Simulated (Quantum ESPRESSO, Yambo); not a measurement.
Planning a run of Quantum ESPRESSO 7.5 on CdCl2 (1T monolayer). The input:

```
&control
  calculation = 'scf'
  prefix = 'x'
  outdir = 'o'
  pseudo_dir = 'pseudo'
/
&system
  ibrav = 0
  nat = 3
  ntyp = 2
  ecutwfc = 94.0
  nbnd = 22
  force_symmorphic = .true.
/
&electrons
  conv_thr = 1e-10
  electron_maxstep = 80
  mixing_beta = 0.5
/
ATOMIC_SPECIES
  Cd 112.41 Cd.upf
  Cl 35.45 Cl.upf
CELL_PARAMETERS angstrom
  3.9045646920 -0.0000000000 0.0000000000
  -1.9522823460 3.3814522140 0.0000000000
  0.0000000000 0.0000000000 15.0000000000
ATOMIC_POSITIONS crystal
  Cd 0.0000000000 0.0000000000 0.5000000000
  Cl 0.3333333333 0.6666666667 0.5957725174
  Cl 0.6666666667 0.3333333333 0.4042274826
K_POINTS automatic
  9 9 1 0 0 0
```

```sh
OMP_NUM_THREADS=1 mpirun -n 4 pw.x -nk 4 -in pw.in > pw.out
```

Question: Estimate wall time and host memory on 4 MPI ranks of Arm Neoverse V1, shared host.

It took 36 s; on shared hardware allow 18 s to 73 s. Peak host memory was 0.76 GiB.

[Paths, hosts, dates, memory and timing lines, banners, echoed tables and standing remarks are left out of the program output.]

[Logs are printed without paths, hosts, clocks, repeated set-up lines and the standing remarks that a program may print on its own settings, such as how far it seeks lower states.]

[Runs of the session that timed out or met a known fault of the program may be left out.]

[Hosts, paths, dates, database ids (printed as entryN), source tags and the programs' standing remarks are cut or masked in the printed files.]
